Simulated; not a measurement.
# The 1T-SnCl2 monolayer under a gate

Wanted: Fermi level and gate voltage of the 1T-SnCl2 monolayer as it is charged.

Method: plane-wave DFT, PBE-D3(BJ), built-in PAW.

### Step 1. Set-up

The cell holds 3 atoms: 2 Cl and 1 Sn. Cell: a = 3.284 Å, b = 3.284 Å, c = 36.612 Å, α = 90.0°, β = 90.0°, γ = 120.0°. Vacuum lies along c.

### Step 2. Relaxation

The starting cell is a guess, so the in-plane lattice and the atoms are relaxed first, with the slab cut off from its images along the normal.

The input, input.yaml:

```yaml
crystal:
  lattice:
    - [3.284153, 0.0, 0.0]
    - [-1.6420765, 2.8441599279, 0.0]
    - [0.0, 0.0, 36.6119316774]
  atoms:
    - { symbol: Cl, position: [0.6666666667, 0.3333333333, 0.4615981519] }
    - { symbol: Sn, position: [0.0, 0.0, 0.5] }
    - { symbol: Cl, position: [0.3333333333, 0.6666666667, 0.5384018481] }
  periodic: [true, true, false]
kpoints:
  mp_grid: { grid: [12, 12, 1] }
hamiltonian:
  xc: pbe
  dispersion: d3bj
scf:
  occupations: { method: fermi_dirac, width: 0.05 }
  convergence: { dr2_threshold: 1.0e-09 }
relax:
  f_tol: 0.004
  max_steps: 90
  cell: {}
output:
  write_potential: true
  write_density: true
  volumetric_format: npy
```

Run with:

```sh
$ dft run input.yaml --threads 4 --pin off --max-ram 6144MiB --backend cpu --events-out ev --progress --plain --runs-dir out
```

Numbers of over 12 decimals in the logs are rounded to 6 here.

The log of the run:

```text
Warning: relax.cell: scf.convergence.dr2_threshold = 1e-9 eV is looser than the 1.82764577433e-10 eV advised for a relaxation that steers and ends on the stress (1e-10 eV for each atom of the cell: 3, times the square of relax.cell.stress_2d_tol = 0.05 N/m over 12.8 Å (the atoms' height at the walk's start and 5 Å past either face), 3.903e-2 GPa, over a crystal's default 0.05). What an SCF threshold leaves in a stress goes as its square root, and in the free energy as the threshold itself, and one threshold admits the most on a small cell: [figures from the program's tests cut] Set scf.convergence.dr2_threshold to 1.82764577433e-10 eV or tighter. [rest of the remark cut]
Engine: dft, aarch64-unknown-linux-gnu
Pseudopotentials: kind: paw
Pseudopotential: Cl, paw, valence charge 7, recommended cutoff 420 eV (normal), Cl.paw
Pseudopotential: Sn, paw, valence charge 14, recommended cutoff 420 eV (normal), Sn.paw
Functional definition: PBE
  parameter kappa = 0.804
  parameter beta = 0.066725
  exchange = pbe_x(kappa = kappa, mu = beta*pi^2/3)
  correlation = pbe_c(beta = beta)
Crystal: 3 atoms, lattice volume = 341.979 Å³
Basis set: ecut = 420 eV, 6795 PW (Γ), exchange–correlation on 48×48×500 points (8 copies of the dense FFT grid, shifted against one another)
Bands: 18, of which v1, the nominal top of the filled ones, is band 14 counted from 1 (13 counted from 0)
Symmetry: 12 space group operations
Space group: P-3m1 (ITA 164), of the structure as read, at distance tolerance 7.0e-5 Å
k-points: 19 of 144
Non-local potential: Cl, projectors of the file, l = 0: 2, l = 1: 2, l = 2: 2
Non-local potential: Sn, projectors of the file, l = 0: 2, l = 1: 2, l = 2: 2, l = 3: 2
PAW form: soft (Blöchl's): semilocal exchange-correlation on the pseudo side does not see the compensation charge
PAW one-centre angular grid: Cl, 110 points (default); XC on 64 Gauss nodes
PAW one-centre angular grid: Sn, 590 points (default); XC on 64 Gauss nodes
Initial density: superposition of atomic densities (neutral atoms: chi_scale 0, normalization atom), corrected by the library's trained network
Initial wavefunctions: pseudopotential atomic-orbital guess
Functional: x = pbe(κ = 0.804, μ = 0.219515), c = pbe(β = 0.066725)
SCF iter   1: F=—  HF=-8180.771799 eV  |F-HF|=—  |Δ(HF+E_count)|=         —  Δρ=3.78e-3  dr2=8.38e-2  ethr=1.77e-3  ⟨swp⟩=17.5  Hψ=3839  notcnv=0
preconditioner: auto → Resta (q_TF=auto, 1.798 Å⁻¹)  ε∞=1.4  [insulator: Δε(μ)=0.740 eV  Ē_g=17.436 eV  σ=0.050 eV  W_gap=1.00  n_scr=20 (ndim 8)  ℏωp=10.6 eV  f_vac=0.820  D(μ)=0.00/eV (n_scr^D=0)  ε∞_Penn≈1.4  vacuum switching on, ρ_ref=2.2e-2 e/Å³]
SCF iter   2: F=—  HF=-8180.753451 eV  |F-HF|=—  |Δ(HF+E_count)|=   1.83e-2  Δρ=2.29e-3  dr2=1.34e-2  ethr=2.99e-4  ⟨swp⟩=5.3  Hψ=1101  notcnv=0
SCF iter   3: F=—  HF=-8180.752243 eV  |F-HF|=—  |Δ(HF+E_count)|=   1.21e-3  Δρ=1.15e-3  dr2=2.94e-3  ethr=4.80e-5  ⟨swp⟩=3.4  Hψ=708  notcnv=0
SCF iter   4: F=—  HF=-8180.752411 eV  |F-HF|=—  |Δ(HF+E_count)|=   1.68e-4  Δρ=1.70e-4  dr2=8.37e-5  ethr=1.05e-5  ⟨swp⟩=2.9  Hψ=638  notcnv=0
SCF iter   5: F=—  HF=-8180.752419 eV  |F-HF|=—  |Δ(HF+E_count)|=   8.67e-6  Δρ=3.80e-5  dr2=2.55e-6  ethr=2.99e-7  ⟨swp⟩=3.8  Hψ=905  notcnv=0
SCF iter   6: F=—  HF=-8180.752344 eV  |F-HF|=—  |Δ(HF+E_count)|=   7.53e-5  Δρ=5.28e-6  dr2=8.22e-8  ethr=9.11e-9  ⟨swp⟩=3.4  Hψ=711  notcnv=0
SCF iter   7: F=—  HF=-8180.752344 eV  |F-HF|=—  |Δ(HF+E_count)|=   6.15e-8  Δρ=1.42e-6  dr2=3.82e-9  ethr=2.93e-10  ⟨swp⟩=3.3  Hψ=758  notcnv=0
SCF iter   8: F=-8180.752344 eV  HF=-8180.752344 eV  |F-HF|=4.27e-11  |Δ(HF+E_count)|=   6.67e-9  Δρ=1.63e-7  dr2=8.85e-11  ethr=3.57e-12  ⟨swp⟩=13.7  Hψ=3104  notcnv=0
SCF 1 converged in 8 iterations: F = -8180.752344 eV  dr2 = 8.85e-11
  greatest PAW one-centre occupation: 0.995 electrons in one spin orbital (limit 2), on the Sn atom at site 1 (counted from 0), in its partial waves of l = 2
relax step   1: F+E_penalty+E_count = -8180.75234426 eV  Δ(F+E_penalty+E_count) = +0.000e0 eV  max|allowed force component| = 7.444e0 eV/Å  Δτ_max = 0.0000 Å  P = +41.959 N/m  Ω = 341.979 Å³  fix = [c, alpha, beta]  reactions: c +0.000 N/m  (8 SCF iters, accepted)
Crystal: 3 atoms, lattice volume = 352.781 Å³
Basis set: ecut = 420 eV, 6999 PW (Γ), exchange–correlation on 48×48×500 points (8 copies of the dense FFT grid, shifted against one another)
Initial density: handed on by an earlier stage of this run
Initial wavefunctions: those handed on with the density
iter 1 solved again at ethr=6.88e-4 eV; its pass at ethr=3.10e-3 eV (dr2=1.93e-1 eV) is discarded
SCF iter   1: F=—  HF=-8183.716333 eV  |F-HF|=—  |Δ(HF+E_count)|=         —  Δρ=4.46e-3  dr2=1.92e-1  ethr=6.88e-4  ⟨swp⟩=2.1  Hψ=2917  notcnv=0
preconditioner: auto → Resta (q_TF=auto, 1.789 Å⁻¹)  ε∞=1.4  [insulator: Δε(μ)=1.547 eV  Ē_g=16.782 eV  σ=0.050 eV  W_gap=1.00  n_scr=20 (ndim 8)  ℏωp=10.5 eV  f_vac=0.808  D(μ)=0.00/eV (n_scr^D=0)  ε∞_Penn≈1.4  vacuum switching on, ρ_ref=2.0e-2 e/Å³]
SCF iter   2: F=—  HF=-8183.683096 eV  |F-HF|=—  |Δ(HF+E_count)|=   3.32e-2  Δρ=2.11e-3  dr2=3.95e-2  ethr=6.86e-4  ⟨swp⟩=3.9  Hψ=774  notcnv=0
SCF iter   3: F=—  HF=-8183.675040 eV  |F-HF|=—  |Δ(HF+E_count)|=   8.06e-3  Δρ=1.08e-3  dr2=2.15e-3  ethr=1.41e-4  ⟨swp⟩=3.1  Hψ=642  notcnv=0
SCF iter   4: F=—  HF=-8183.676519 eV  |F-HF|=—  |Δ(HF+E_count)|=   1.48e-3  Δρ=1.96e-4  dr2=2.13e-4  ethr=7.68e-6  ⟨swp⟩=3.1  Hψ=723  notcnv=0
SCF iter   5: F=—  HF=-8183.676492 eV  |F-HF|=—  |Δ(HF+E_count)|=   2.70e-5  Δρ=3.52e-5  dr2=3.41e-6  ethr=7.61e-7  ⟨swp⟩=3.8  Hψ=729  notcnv=0
SCF iter   6: F=—  HF=-8183.676505 eV  |F-HF|=—  |Δ(HF+E_count)|=   1.32e-5  Δρ=8.16e-6  dr2=3.51e-7  ethr=1.22e-8  ⟨swp⟩=3.3  Hψ=796  notcnv=0
SCF iter   7: F=—  HF=-8183.676427 eV  |F-HF|=—  |Δ(HF+E_count)|=   7.81e-5  Δρ=2.07e-6  dr2=8.90e-9  ethr=1.25e-9  ⟨swp⟩=3.1  Hψ=625  notcnv=0
SCF iter   8: F=—  HF=-8183.676427 eV  |F-HF|=—  |Δ(HF+E_count)|=   1.31e-8  Δρ=5.84e-7  dr2=1.43e-9  ethr=3.57e-12  ⟨swp⟩=13.3  Hψ=3093  notcnv=0
SCF iter   9: F=-8183.676427 eV  HF=-8183.676427 eV  |F-HF|=3.64e-12  |Δ(HF+E_count)|=  2.41e-10  Δρ=7.97e-8  dr2=2.43e-11  ethr=3.57e-12  ⟨swp⟩=10.3  Hψ=2408  notcnv=0
SCF 2 converged in 9 iterations: F = -8183.676427 eV  dr2 = 2.43e-11
  greatest PAW one-centre occupation: 0.994 electrons in one spin orbital (limit 2), on the Sn atom at site 1 (counted from 0), in its partial waves of l = 2
[...]
relax step   7: F+E_penalty+E_count = -8186.46593066 eV  Δ(F+E_penalty+E_count) = -8.728e-2 eV  max|allowed force component| = 5.904e-2 eV/Å  Δτ_max = 0.0672 Å  P = +0.257 N/m  Ω = 512.719 Å³  energy of the carried Pulay correction = -1.251e-2 eV  fix = [c, alpha, beta]  reactions: c +0.000 N/m  (8 SCF iters, accepted)
relax step   8: F+E_penalty+E_count = -8186.46921462 eV  Δ(F+E_penalty+E_count) = -3.284e-3 eV  max|allowed force component| = 4.108e-2 eV/Å  Δτ_max = 0.0284 Å  P = -0.141 N/m  Ω = 523.006 Å³  energy of the carried Pulay correction = -1.311e-2 eV  fix = [c, alpha, beta]  reactions: c -0.000 N/m  (7 SCF iters, accepted)
relax step   9: F+E_penalty+E_count = -8186.46964006 eV  Δ(F+E_penalty+E_count) = -4.254e-4 eV  max|allowed force component| = 2.052e-3 eV/Å  Δτ_max = 0.0085 Å  P = +0.003 N/m  Ω = 522.475 Å³  energy of the carried Pulay correction = -1.308e-2 eV  fix = [c, alpha, beta]  reactions: c +0.000 N/m  (6 SCF iters, accepted)
relax step  10: F+E_penalty+E_count = -8186.53941347 eV  Δ(F+E_penalty+E_count) = -6.977e-2 eV  max|allowed force component| = 8.654e-4 eV/Å  Δτ_max = 0.0000 Å  P = +0.969 N/m  Ω = 522.475 Å³  fix = [c, alpha, beta]  reactions: c +0.000 N/m  stress off target by 9.69e-1 N/m on what of the cell is left free  SCF on the basis re-selected at this cell (its energy is not comparable with the rows above)  (7 SCF iters)
relax step  11: F+E_penalty+E_count = -8186.56410761 eV  Δ(F+E_penalty+E_count) = -2.469e-2 eV  max|allowed force component| = 1.763e-3 eV/Å  Δτ_max = 0.0483 Å  P = +0.513 N/m  Ω = 542.506 Å³  energy of the carried Pulay correction = -3.572e-4 eV  fix = [c, alpha, beta]  reactions: c +0.000 N/m  (7 SCF iters, accepted)
relax step  12: F+E_penalty+E_count = -8186.57354439 eV  Δ(F+E_penalty+E_count) = -9.437e-3 eV  max|allowed force component| = 2.500e-2 eV/Å  Δτ_max = 0.0388 Å  P = +0.040 N/m  Ω = 561.684 Å³  energy of the carried Pulay correction = -7.585e-4 eV  fix = [c, alpha, beta]  reactions: c +0.000 N/m  (7 SCF iters, accepted)
relax step  13: F+E_penalty+E_count = -8186.57410242 eV  Δ(F+E_penalty+E_count) = -5.580e-4 eV  max|allowed force component| = 4.454e-3 eV/Å  Δτ_max = 0.0181 Å  P = -0.008 N/m  Ω = 567.067 Å³  energy of the carried Pulay correction = -8.824e-4 eV  fix = [c, alpha, beta]  reactions: c -0.000 N/m  (6 SCF iters, accepted)
relax step  14: F+E_penalty+E_count = -8186.57410260 eV  Δ(F+E_penalty+E_count) = -1.856e-7 eV  max|allowed force component| = 3.423e-4 eV/Å  Δτ_max = 0.0017 Å  P = -0.001 N/m  Ω = 567.324 Å³  energy of the carried Pulay correction = -8.884e-4 eV  fix = [c, alpha, beta]  reactions: c -0.000 N/m  (6 SCF iters, accepted)
iter 1 solved again at ethr=1.62e-6 eV; its pass at ethr=3.10e-3 eV (dr2=4.54e-4 eV) is discarded
SCF iter   1: F=—  HF=-8186.575050 eV  |F-HF|=—  |Δ(HF+E_count)|=         —  Δρ=2.89e-5  dr2=6.66e-7  ethr=1.62e-6  ⟨swp⟩=4.1  Hψ=3937  notcnv=0
eigensolver tolerance schedule: the retry pair's looser diagonalisation over-reported the residual by 681.36 of it (diagonalisation noise at 0.55 of the residual, at the tolerance the schedule requests for it); recorded, not acted on — ethr = c·dr2/N_el stays at c = 1.0e-1
preconditioner: auto → Resta (q_TF=auto, 1.652 Å⁻¹)  ε∞=1.4  [insulator: Δε(μ)=2.415 eV  Ē_g=10.046 eV  σ=0.050 eV  W_gap=1.00  n_scr=18 (ndim 8)  ℏωp=6.6 eV  f_vac=0.819  D(μ)=0.00/eV (n_scr^D=0)  ε∞_Penn≈1.4  vacuum switching on, ρ_ref=7.3e-3 e/Å³]
SCF iter   2: F=—  HF=-8186.574930 eV  |F-HF|=—  |Δ(HF+E_count)|=   1.20e-4  Δρ=1.36e-5  dr2=1.49e-7  ethr=2.38e-9  ⟨swp⟩=3.8  Hψ=915  notcnv=0
SCF iter   3: F=—  HF=-8186.574954 eV  |F-HF|=—  |Δ(HF+E_count)|=   2.39e-5  Δρ=3.37e-6  dr2=9.64e-9  ethr=5.32e-10  ⟨swp⟩=2.5  Hψ=591  notcnv=0
SCF iter   4: F=—  HF=-8186.574957 eV  |F-HF|=—  |Δ(HF+E_count)|=   3.29e-6  Δρ=4.77e-7  dr2=1.73e-9  ethr=3.44e-11  ⟨swp⟩=2.5  Hψ=665  notcnv=0
SCF iter   5: F=-8186.574957 eV  HF=-8186.574957 eV  |F-HF|=1.10e-8  |Δ(HF+E_count)|=   6.02e-9  Δρ=1.39e-7  dr2=6.00e-11  ethr=3.57e-12  ⟨swp⟩=15.8  Hψ=2840  notcnv=0
SCF 15 converged in 5 iterations: F = -8186.574957 eV  dr2 = 6.00e-11
relax step  15: F+E_penalty+E_count = -8186.57495738 eV  Δ(F+E_penalty+E_count) = -8.548e-4 eV  max|allowed force component| = 8.410e-4 eV/Å  Δτ_max = 0.0000 Å  P = -0.004 N/m  Ω = 567.324 Å³  fix = [c, alpha, beta]  reactions: c -0.000 N/m  stress off target by 3.62e-3 N/m on what of the cell is left free  SCF on the basis re-selected at this cell (its energy is not comparable with the rows above)  (5 SCF iters)
basis re-selected at this cell: Δ(F+E_penalty+E_count) = -8.548e-4 eV, ΔP = -0.002 N/m vs the last step (what re-selecting the basis moved, of the pressure what is left beyond the Pulay correction that the steps carried, after the strain that the cell walked since its last selection, with what the two solves' SCF thresholds leave and, on support functions, any second-order correction that the steps lacked; it is no m [...]
WARN: The output density's exchange-correlation potential varies sharply where the density is thin. Do not read a vacuum level from v_tot or v_xc, or from such a field of the output density. On a cell that repeats whose density bears no net charge and no dipole along the vacuum's axis use v_es (v_loc + v_h of the components); under efield.dipole_correction with no amplitude use v_es + v_field, which holds any externa [...]
SCF converged after 5 iterations
Free energy (F): -8186.574957 eV
Harris-Foulkes:  -8186.574957 eV  (|F-HF|=1.10e-8)
Internal energy: -8186.574957 eV  (E = F + TS)
E sigma→0 (E₀):  -8186.574957 eV
Fermi energy:    -5.491025 eV
--- Per-component energies (eV) ---
  E_band       = -487.457471
  E_kinetic    = 504.893321
  E_local      = -37207.988508  (includes V_loc(G=0)·N_el)
  E_nonlocal   = 23.593470
  E_hartree    = 18435.341779
  E_xc         = -597.375233
  E_vxc        = -339.923406  (∫ρ·V_xc dr)
  E_paw        = -5448.528412  (= ΣΔE_a)
  E_vpaw       = -338.716504  (= ΣTr[D̂ρ^β])
  E_aug_tail   = 0.000181  (compensation charges beyond the density's cutoff)
  E_ewald      = 16103.919897
  E_disp       = -0.431452  (pairwise vdW)
  E_smearing   = -0.000000  (= −TS)
  E_closure    = 0.000000  (closes the sum)
  Σ components = -8186.574957   (vs F -8186.574957, Δ=0.00e0)
--- Forces (eV/Å), atoms counted from 1 ---
  atom   1  Cl     0.00000000    -0.00000000     0.00084103
  atom   2  Sn     0.00000000    -0.00000000     0.00000000
  atom   3  Cl     0.00000000     0.00000000    -0.00084103
  max |Σ_I F_I| component: 3.70e-17 eV/Å
--- 2D stress c σ (N/m, compression-positive) ---
       -0.003621      -0.000000       0.000000
        0.000000      -0.003621       0.000000
        0.000000       0.000000      -0.000000
  P = ½ c Tr σ = -0.0036 N/m
--- Band table (eV; the first three rows and the last of 19) ---
  k-point 0: bands = [... 10 lower, -8.7146, -8.7146, -8.5469, -7.4800, -4.3383, -2.6183, -2.6183, -0.4937]
  k-point 1: bands = [... 10 lower, -8.7645, -8.6569, -8.5411, -7.3523, -4.1666, -2.7238, -2.5576, -0.3772]
  k-point 2: bands = [... 10 lower, -8.9327, -8.6148, -8.5356, -7.1349, -3.7931, -2.8386, -2.4024, -0.1472]
  k-point 18: bands = [... 10 lower, -9.6820, -8.6050, -8.6050, -6.7534, -2.3645, -2.3645, -2.0331, 1.2814]
--- Relaxed structure (13 steps of the walk, 13 accepted, 2 SCFs on fresh bases) ---
  F+E_penalty+E_count = -8186.57495738 eV   max|allowed force component| = 8.410e-4 eV/Å   (the final SCF, on the basis selected at the relaxed cell)
  cell:  # Å, volume = 567.3241 Å³
    - [4.229986, 0, 0]
    - [-2.114993, 3.663276, 0]
    - [0, 0, 36.6119316774]
  atoms:
    - { symbol: Cl, position: [0.666667, 0.333333, 0.458549] }
    - { symbol: Sn, position: [0, 0, 0.500000] }
    - { symbol: Cl, position: [0.333333, 0.666667, 0.541451] }
```

It took 29 s on 4 threads of Arm Neoverse V2, shared host; peak memory 0.87 GiB; 1.8 min of CPU time.

Relaxation path:

```tsv
step	energy less that of the first step (eV)	largest force component (eV/Å)	volume (Å³)
1	0.0000	7.4437	341.98
2	-2.9241	4.4532	352.78
3	-4.4193	1.8181	361.45
4	-5.1168	0.5453	395.91
5	-5.4371	0.0696	432.39
6	-5.6263	0.1004	471.70
7	-5.7136	0.0590	512.72
8	-5.7169	0.0411	523.01
9	-5.7173	0.0021	522.47
10*	-5.7871	0.0009	522.47
11	-5.8118	0.0018	542.51
12	-5.8212	0.0250	561.68
13	-5.8218	0.0045	567.07
14	-5.8218	0.0003	567.32
15*	-5.8226	0.0008	567.32
```

Relaxation steps marked * repeat the geometry before them on a plane-wave basis chosen anew for their cell, so energy and pressure can jump there.

The run keeps the 12 symmetry operations that it works with, so distortions that break them were not tested.

```tsv
cell as run	before	after	change
a (Å)	3.284	4.230	+28.8 %
b (Å)	3.284	4.230	+28.8 %
```

The atoms that moved most (Å, along periodic axes as changes of fractional coordinates times the final cell, across vacuum about the mean position):

```tsv
atom	dx	dy	dz	length
Cl3	0.000	0.000	0.112	0.112
Cl1	0.000	0.000	-0.112	0.112
```

Final coordinates:

```xyz
3
Lattice="4.2300 0.0000 0.0000 -2.1150 3.6633 0.0000 0.0000 0.0000 36.6119" Properties=species:S:1:pos:R:3
Cl    2.1150    1.2211   16.7884
Sn    0.0000    0.0000   18.3060
Cl    0.0000    2.4422   19.8236
```

This step gave:

```yaml
gap_on_the_k_mesh: 2.415 eV
```

The lattice constant a goes from 3.284 to 4.230 Å.

[end of part 1 of 4]

[Logs are printed without paths, hosts, clocks, repeated set-up lines and the standing remarks that a program may print on its own settings, such as how far it seeks lower states.]

[Hosts, paths, dates, database ids (printed as entryN), source tags and the programs' standing remarks are cut or masked in the printed files.]

[Maps of the electrostatic potential energy from the program leave out the sawtooth potential of an applied field or a dipole correction, so their vacuum need not be flat; planar profiles and work functions include it.]
